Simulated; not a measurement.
Entries from a set of simulations; values are calculated unless marked as measured.

### Tc of SrZnCu in the AlB2 type from its phonons

Symmetry: P-6m2, No. 187, hexagonal system. Conventional cell: a = 4.430 Å, b = 4.430 Å, c = 4.250 Å, α = 90.00°, β = 90.00°, γ = 120.00°. Nearest to Sr lie 6 Cu at 3.33 Å and 6 Zn at 3.33 Å. Nearest to Zn lie 3 Cu at 2.56 Å and 6 Sr at 3.33 Å. Nearest to Cu lie 3 Zn at 2.56 Å and 6 Sr at 3.33 Å. Farther neighbours are not listed.

```
Sr Zn Cu
1.0
     4.43042    0.00000    0.00000
    -2.21521    3.83686    0.00000
     0.00000    0.00000    4.24964
Sr Zn Cu
1 1 1
Cartesian
  0.0000 0.0000 0.0000
  0.0000 2.5579 2.1248
  2.2152 1.2790 2.1248
```

```
method                        : DFT PBE, scalar-relativistic, plane waves, PAW; PAW set soft_1
program                       : unnamed code
settings of one run           : cutoff 420 eV, 6×6×6 k-mesh, Methfessel-Paxton occupations, smearing width 0.2 eV, 12×12×12 scattering mesh, 3×3×2 q-mesh, PAW set soft 1
cost                          : 8 runs, 24 min in all on 4 threads of Intel Xeon at 2.60GHz (Ice Lake), shared host (the runs of this entry)
notes                         : The structure was built from a prototype and need not be the compound’s stable phase. The program’s warnings: eigensolver not converged. The resistivity is not converged: the component that moves most changes by 36 % between the two finest meshes at 300 K. The structure is a hand-built model. By the run’s own test λ is not converged in the fine mesh: it moves by 7 % between the two finest. The run’s transport test calls it not converged in the mesh; ρ(300 K) moves by 36 % in the component that moves most. These meshes are coarse. The compound is a prototype filled by a generator; [rest of the remark cut]
meshes                        : q 3×3×2, k 6×6×6, scattering 12×12×12
coupling constant λ           : 0.305
log mean phonon energy ħω_log : 10.5 meV
Allen–Dynes Tc at μ* = 0.1    : 0.0701 K
Allen–Dynes Tc at μ* = 0.13   : 0.0124 K
```

In the last run (PBE, q 3×3×2, k 6×6×6, scattering 12×12×12), with λ = 0.31 and ħω_log = 10.5 meV, Tc at μ* = 0.13 is 0.012 K by McMillan's formula and 0.012 K by Allen and Dynes's. The Allen–Dynes value of 0.070 K at μ* = 0.10 falls under a millikelvin at 0.16.

[Logs are printed without paths, hosts, clocks, repeated set-up lines and the standing remarks that a program may print on its own settings, such as how far it seeks lower states.]

[Hosts, paths, dates, database ids (printed as entryN), source tags and the programs' standing remarks are cut or masked in the printed files.]
